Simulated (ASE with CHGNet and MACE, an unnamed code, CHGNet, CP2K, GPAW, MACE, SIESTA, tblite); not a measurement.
# Random start for liquid PbCl2 at 800 K (105 atoms) in machine-learned potentials

Aim: run random start for liquid PbCl2 at 800 K (105 atoms) in machine-learned potentials and see how near its forces come to a plane-wave reference.

Main program and level: ASE with CHGNet and MACE; the method is named at each step.

### Step 1. Starting point

The cell holds 105 atoms: 35 Pb and 70 Cl. Cell: a = 14.874 Å, b = 14.874 Å, c = 14.874 Å, α = 90.0°, β = 90.0°, γ = 90.0°. 105 atoms (35 Pb, 70 Cl) packed at random in a cube at 4.91 g/cm³ and pushed apart as soft spheres, cations and anions kept from their own kind; a start for melting by ab initio MD, not an equilibrated structure. The density is the measured one of the melt at 800 K (4.912 g/cm³). Then every atom was moved at random, 0.03 Å r.m.s. a Cartesian component.

The yardstick, on the same geometry:

| Property | Result |
| --- | --- |
| method | Kohn-Sham DFT, PBE, PAW, plane waves (unnamed code); cutoff 420 eV, Γ point, fermi-dirac smearing of 0.05 eV; PAW set soft_2 |
| r.m.s. force component | 1.322 eV/Å |
| longest force | 5.191 eV/Å |
| pressure | 7.239 GPa |
| SCF cycles | 23 |
| time | 2.5 min on 4 threads of Arm Neoverse V1, shared host |
| CPU time | 9.7 min |

### Step 2. CHGNet 0.3.0 potential

Method: machine-learned interatomic potential CHGNet 0.3.0, trained on PBE(+U) plane-wave data.

The input, run.py:

```python
import numpy as np
from ase.io import read
import mlip  # loads the published weights by name

atoms = read("structure.xyz")
atoms.calc = mlip.calc("chgnet-0.3.0")
energy = atoms.get_potential_energy()
forces = atoms.get_forces()
print(f"energy {energy:.6f} eV")
print("forces (eV/A)")
for i, (a, f) in enumerate(zip(atoms, forces)):
    print(f"{i:4d} {a.symbol:2s} {f[0]:10.5f} {f[1]:10.5f} {f[2]:10.5f}")
stress = -atoms.get_stress(voigt=False) * 160.21766
print("stress (GPa, compression positive)")
for row in stress:
    print(" ".join(f"{x:10.4f}" for x in row))
```

The input, structure.xyz:

```xyz
105
Lattice="14.87370 0.00000 0.00000 0.00000 14.87370 0.00000 0.00000 0.00000 14.87370" Properties=species:S:1:pos:R:3 pbc="T T T"
Pb 4.76464 12.33253 4.75155
Pb 3.44505 14.87073 1.86442
Pb 11.79306 5.31869 4.37257
Pb 4.75096 8.20627 7.18325
Pb 0.44101 2.34127 9.27836
Pb 6.61300 1.08638 8.51475
Pb 0.27620 9.88729 12.37001
Pb 6.19237 11.55211 12.04636
Pb 3.11857 14.26328 9.51158
Pb 4.39220 5.56440 12.57690
Pb 5.31140 6.61448 3.09194
Pb 12.15077 5.05066 7.84722
Pb 1.21131 14.83042 4.53692
Pb 7.00983 14.85451 4.13132
Pb 13.15757 8.47652 4.81655
Pb 13.52956 1.50804 6.47467
Pb 7.65252 6.63055 6.16753
Pb 5.93386 1.40571 14.67350
Pb 2.92432 2.02193 6.73511
Pb 8.82040 7.88559 13.80785
Pb 9.76577 10.88606 12.37864
Pb 12.07179 10.94050 9.81932
Pb 14.74266 13.21409 9.62358
Pb 1.83184 6.39495 14.75947
Pb 9.22259 2.89293 5.42979
Pb 8.63567 4.10841 9.38709
Pb 11.54363 0.51047 11.63079
Pb 10.87163 14.79413 4.33256
Pb 13.83180 11.23589 6.79624
Pb 0.34358 11.80704 1.30100
Pb 0.49604 2.10299 1.22024
Pb 10.18402 7.26669 9.61049
Pb 7.24989 9.51679 2.35897
Pb 12.42251 6.61508 14.56790
Pb 7.68717 10.40787 8.91530
Cl 11.09965 14.46943 13.87910
Cl 4.19483 11.37526 13.42441
Cl 5.73842 11.18859 1.60457
Cl 6.78865 10.09701 4.67242
Cl 7.57324 2.87866 3.66443
Cl 9.54401 11.59033 14.79517
Cl 6.58697 14.46914 12.54076
Cl 0.51448 7.62515 1.99084
Cl 1.36377 3.25868 11.31442
Cl 3.47792 14.36264 5.28522
Cl 8.29833 8.56918 10.32904
Cl 8.26189 12.00813 10.78685
Cl 4.07986 2.25932 3.33305
Cl 12.14586 6.65137 2.35823
Cl 2.03175 8.88302 4.76018
Cl 0.97601 12.38012 13.91598
Cl 8.27811 6.36446 3.75591
Cl 8.14766 13.29277 2.65496
Cl 7.64419 2.24102 10.47287
Cl 1.49332 0.53307 8.04548
Cl 11.25047 2.54087 10.34734
[... 45 atom lines left out ...]
Cl 12.30471 8.41242 9.98799
Cl 4.11169 10.86821 6.65092
Cl 12.40868 11.77729 12.10407
Cl 4.98671 8.17221 9.68248
```

The run is started by

```console
> OMP_NUM_THREADS=1 python run.py > output.txt
```

What it wrote:

```text
CHGNet v0.3.0 initialized with 412,525 parameters
CHGNet will run on cpu
energy -369.927429 eV
forces (eV/A)
   0 Pb    1.45139   -2.08331   -1.05919
   1 Pb    3.16501    1.08212    0.22172
   2 Pb    0.68601    0.53382    1.62669
   3 Pb   -0.00471   -0.32582   -0.47062
   4 Pb   -2.18860    2.26228    1.66167
   5 Pb    0.34444   -1.85047    0.42683
   6 Pb    0.54129   -0.30859   -0.14619
   7 Pb   -2.33889    0.40881    1.47310
   8 Pb    0.50330   -0.35715    1.89734
   9 Pb    0.13914   -0.49089   -0.87435
  10 Pb   -1.30877    0.16717   -0.63957
  11 Pb    0.47011   -0.02940    0.20941
  12 Pb   -0.56605    2.96127   -0.13908
  13 Pb   -2.49679    0.39798   -1.55826
  14 Pb    0.52373   -0.92684    0.52049
  15 Pb    2.15766    1.21415   -0.16805
  16 Pb   -2.17434    2.38761   -0.56067
  17 Pb   -0.70042   -0.03827    0.05913
  18 Pb    1.26799    3.06328   -1.22956
  19 Pb   -0.74370   -2.20628    0.14601
  20 Pb    1.55105   -0.95049    1.50681
  21 Pb    0.17952    0.84932   -1.33734
  22 Pb    0.31021   -1.65194    2.08156
  23 Pb   -0.39451    0.83343    0.56111
[...]
97 Cl    0.02605   -0.79247    0.18891
  98 Cl   -0.15075    0.36194   -1.22042
  99 Cl   -0.05410    0.36392   -0.01229
 100 Cl   -1.64890    1.02636   -0.88670
 101 Cl    2.42869   -0.13320    0.48760
 102 Cl   -0.56989    0.36832    0.71382
 103 Cl    0.81717    0.65122    1.33829
 104 Cl    0.41064    0.39064    0.42620
stress (GPa, compression positive)
    7.3292    -0.5951     0.2417
   -0.5951     6.1816    -0.2592
    0.2417    -0.2592     7.0340
```

Banners, paths, timers and routine set-up lines are dropped from the logs unmarked, and long logs keep their key lines alone; longer cuts are marked.

Against the reference:

```yaml
r_m_s_force_component: 1.095 eV/Å
r_m_s_difference_of_force_components: 376.6 meV/Å
longest_difference_of_force_vectors: 1874 meV/Å
force_difference_over_r_m_s_force: 28.5 %
slope_of_forces_against_the_reference_s: 0.8029
correlation_of_force_components: 0.9687
pressure: 6.848 GPa
pressure_difference: -0.3907 GPa
```

Length of the force difference by element (eV/Å):

```csv
element,atoms,mean,most
Cl,70,0.43,1.4
Pb,35,0.79,1.9
```

The surroundings of Pb33, picked at random, nearest first, numbered as they follow in the input and with coordinates relative to it.

```csv
atom,x,y,z,distance (Å),bonds,Fx,Fy,Fz (eV/Å)
Pb33,0.00,0.00,0.00,0.00,3,0.36,-0.87,-0.43
Cl38,-1.51,1.67,-0.75,2.38,1,-1.39,1.59,-0.48
Cl39,-0.46,0.58,2.31,2.43,2,-0.18,0.25,1.79
Cl91,2.11,-1.05,-1.10,2.60,2,2.09,-0.19,1.20
Cl62,-0.79,-2.91,-1.71,3.46,1,0.22,0.05,-0.29
Pb11,-1.94,-2.90,0.73,3.57,4,-1.31,0.17,-0.64
Cl52,1.03,-3.15,1.40,3.60,2,0.63,-0.21,-0.92
Cl57,-0.13,0.03,-3.77,3.77,2,-1.71,0.99,0.18
Cl53,0.90,3.78,0.30,3.89,1,0.50,-0.53,-0.33
Cl41,2.29,2.07,-2.44,3.94,1,-0.27,0.11,0.26
```

Atoms are counted from 1 here, from 0 in the log.

Forces lie 28 % from the reference's.

### Step 3. CHGNet r2SCAN potential

Method: machine-learned interatomic potential CHGNet r2SCAN, trained on r2SCAN plane-wave data.

Changes to run.py since step 2:

```diff
@@ -5,3 +5,3 @@
 atoms = read("structure.xyz")
-atoms.calc = mlip.calc("chgnet-0.3.0")
+atoms.calc = mlip.calc("chgnet-r2scan")
 energy = atoms.get_potential_energy()
```

structure.xyz is that of step 2.

What it wrote:

```text
CHGNet vr2scan initialized with 412,525 parameters
CHGNet will run on cpu
energy -2497.478516 eV
forces (eV/A)
   0 Pb    0.97365   -1.55228   -0.87370
   1 Pb    2.77303    0.93521   -0.05843
   2 Pb    0.57058    0.42204    1.02363
   3 Pb   -0.26478   -0.31983   -0.28798
   4 Pb   -1.81594    2.16519    1.48003
   5 Pb    0.23461   -1.28736    0.43119
   6 Pb    0.59028   -0.28823   -0.10850
   7 Pb   -1.98068    0.23857    1.23767
   8 Pb    0.68376   -0.36900    1.69180
   9 Pb    0.02623   -0.27610   -0.70531
  10 Pb   -1.12624    0.04506   -0.47254
  11 Pb    0.37502   -0.01881    0.17366
  12 Pb   -0.42981    2.23316   -0.04268
  13 Pb   -1.82583    0.24976   -1.23001
  14 Pb    0.52678   -0.54383    0.23086
  15 Pb    1.47968    0.88697   -0.17992
  16 Pb   -1.72387    1.84650   -0.49280
  17 Pb   -0.27662    0.00693    0.03315
  18 Pb    1.27094    2.71254   -1.11610
  19 Pb   -0.49935   -1.74106    0.19220
  20 Pb    1.24988   -0.55014    1.30764
  21 Pb   -0.00440    0.77886   -0.97279
  22 Pb    0.09312   -1.21649    1.66560
  23 Pb   -0.33920    0.58709    0.39673
[...]
97 Cl    0.03276   -0.44632    0.16884
  98 Cl   -0.15799    0.28272   -0.86086
  99 Cl   -0.06907    0.28127   -0.00198
 100 Cl   -1.16702    0.68453   -0.60392
 101 Cl    1.73486   -0.16413    0.34752
 102 Cl   -0.42206    0.28481    0.58523
 103 Cl    0.59012    0.43673    0.84610
 104 Cl    0.30604    0.28301    0.21887
stress (GPa, compression positive)
    4.6282    -0.4003     0.1539
   -0.4003     3.6871    -0.1938
    0.1539    -0.1938     4.2727
```

Numbers from this run, and their distance from the reference:

```
r.m.s. force component                  : 0.8453 eV/Å
r.m.s. difference of force components   : 550 meV/Å
longest difference of force vectors     : 2266 meV/Å
force difference over r.m.s. force      : 41.62 %
slope of forces against the reference's : 0.618
correlation of force components         : 0.9661
pressure                                : 4.196 GPa
pressure difference                     : -3.043 GPa
```

Against the first run (28 %), the force difference from the reference is 42 %; this potential was trained at another functional than the reference's, which explains only part of so large a difference.

### Step 4. MACE MP-0b2 small potential

Method: machine-learned interatomic potential MACE MP-0b2 small, trained on PBE(+U) plane-wave data.

Changes to run.py since step 3:

```diff
@@ -5,3 +5,3 @@
 atoms = read("structure.xyz")
-atoms.calc = mlip.calc("chgnet-r2scan")
+atoms.calc = mlip.calc("mace-mp-0b2-small")
 energy = atoms.get_potential_energy()
```

structure.xyz is that of step 3.

What it wrote:

```text
energy -315.377558 eV
forces (eV/A)
   0 Pb    1.82109   -1.97976   -1.03536
   1 Pb    4.09209    1.13795    0.24322
   2 Pb    0.36477    0.34970    1.85552
   3 Pb    0.22907   -0.30349   -0.57002
   4 Pb   -2.41814    2.13214    1.45628
   5 Pb    0.22462   -2.54813    0.95961
   6 Pb    0.67228    0.14710   -0.20541
   7 Pb   -2.74058    1.00404    1.11924
   8 Pb    0.16807   -0.19762    2.16490
   9 Pb    0.25263   -1.26430   -1.19457
  10 Pb   -0.85395    0.47648   -0.58375
  11 Pb    0.56323    0.21916    0.17300
  12 Pb   -0.40727    3.58512   -0.39472
  13 Pb   -2.65657    0.48897   -1.46344
  14 Pb    0.23596   -1.17166    0.29512
  15 Pb    2.31295    0.73446   -0.12905
  16 Pb   -2.23374    2.26349   -0.80982
  17 Pb   -1.05818   -0.14293   -0.29590
  18 Pb    1.28917    3.34437   -1.60428
  19 Pb   -0.77020   -2.01867    0.60098
  20 Pb    1.26350   -1.47435    2.02301
  21 Pb    0.79029    0.63287   -2.01248
  22 Pb    0.17758   -1.70411    1.89025
  23 Pb   -0.12325    0.83684    0.63485
[...]
97 Cl   -0.16222   -0.69569    0.40499
  98 Cl    0.12265    0.69598   -1.59084
  99 Cl    0.19986    0.42666    0.22562
 100 Cl   -1.59609    0.78889   -0.91019
 101 Cl    1.84641    0.07739    0.33673
 102 Cl   -0.72560   -0.07905    0.94039
 103 Cl    0.63417    0.62500    1.43138
 104 Cl    0.31005    0.57357    0.38080
stress (GPa, compression positive)
    6.4946    -0.4303     0.1280
   -0.4303     5.6437    -0.4517
    0.1280    -0.4517     6.2072
```

Compared with the plane-wave run:

```
r.m.s. force component                  : 1.129 eV/Å
r.m.s. difference of force components   : 321.7 meV/Å
longest difference of force vectors     : 1299 meV/Å
force difference over r.m.s. force      : 24.34 %
slope of forces against the reference's : 0.835
correlation of force components         : 0.9778
pressure                                : 6.115 GPa
pressure difference                     : -1.124 GPa
```

Against the first run (28 %), the force difference from the reference is 24 %.

### Step 5. All runs compared

Differences are against the plane-wave reference, forces as r.m.s. over components; share is that over the reference's r.m.s. force, slope the least-squares factor from reference forces to these. Total energies of different programs have different zeros and aren't compared.

```csv
run,"Δ force, r.m.s. (meV/Å)",share (%),slope,Δ pressure (GPa),cores,CPU time,memory (GiB)
reference,-,-,-,-,4,9.7 min,4.7
CHGNet 0.3.0 potential,377,28.5,0.803,-0.391,1,-,-
CHGNet r2SCAN potential,550,41.6,0.618,-3.04,1,-,-
MACE MP-0b2 small potential,322,24.3,0.835,-1.12,1,-,-
```

CPU time is summed over cores on a shared host, where runs went side by side, so it is rough. Memory under MPI is the largest rank's times the ranks.

A second geometry, displaced anew (every atom was moved at random, 0.08 Å r.m.s. a Cartesian component), gives an energy difference that all programs can be tested on. The reference puts it at 38.95 meV/atom.

```csv
run,energy less the first geometry's (meV/atom),error (meV/atom),force share at the second geometry (%)
CHGNet 0.3.0 potential,30.83,-8.12,23.9
CHGNet r2SCAN potential,24.90,-14.1,37.4
MACE MP-0b2 small potential,40.57,1.62,15.8
```

### Step 6. What came out

```yaml
nearest_in_forces: MACE MP-0b2 small potential, 24 %
```

In words: Machine-learned potentials differ by 24 % (MACE MP-0b2 small potential) to 42 % (CHGNet r2SCAN potential); they were trained on other programs' data, some at another functional. Among those trained on PBE data the slope goes as low as 0.80, which softening far from their training structures can give, though the reference's k-sampling is untested too. The energy difference between the two geometries, 39.0 meV/atom in the reference, is met best by MACE MP-0b2 small potential (+1.62) and worst by CHGNet r2SCAN potential (-14.1). Machine-learned potentials mimic data converged in k, so the reference's own k-point error enters their differences. The reference's pressure of 7.2 GPa belongs to a cell and atoms that aren't relaxed at this level. The electronic-structure runs sample only Γ, in a cell whose shortest periodic width is 15 Å, which is coarse for a cell with partly filled levels. Spin–orbit coupling is left out, which matters for the levels of the heavy elements.

[Also dropped from logs without a mark: logging warnings of Python, and SIESTA's first energy breakdown and zero terms.]

[Logs are printed without paths, hosts, clocks, repeated set-up lines and the standing remarks that a program may print on its own settings, such as how far it seeks lower states.]

[Hosts, paths, dates, database ids (printed as entryN), source tags and the programs' standing remarks are cut or masked in the printed files.]
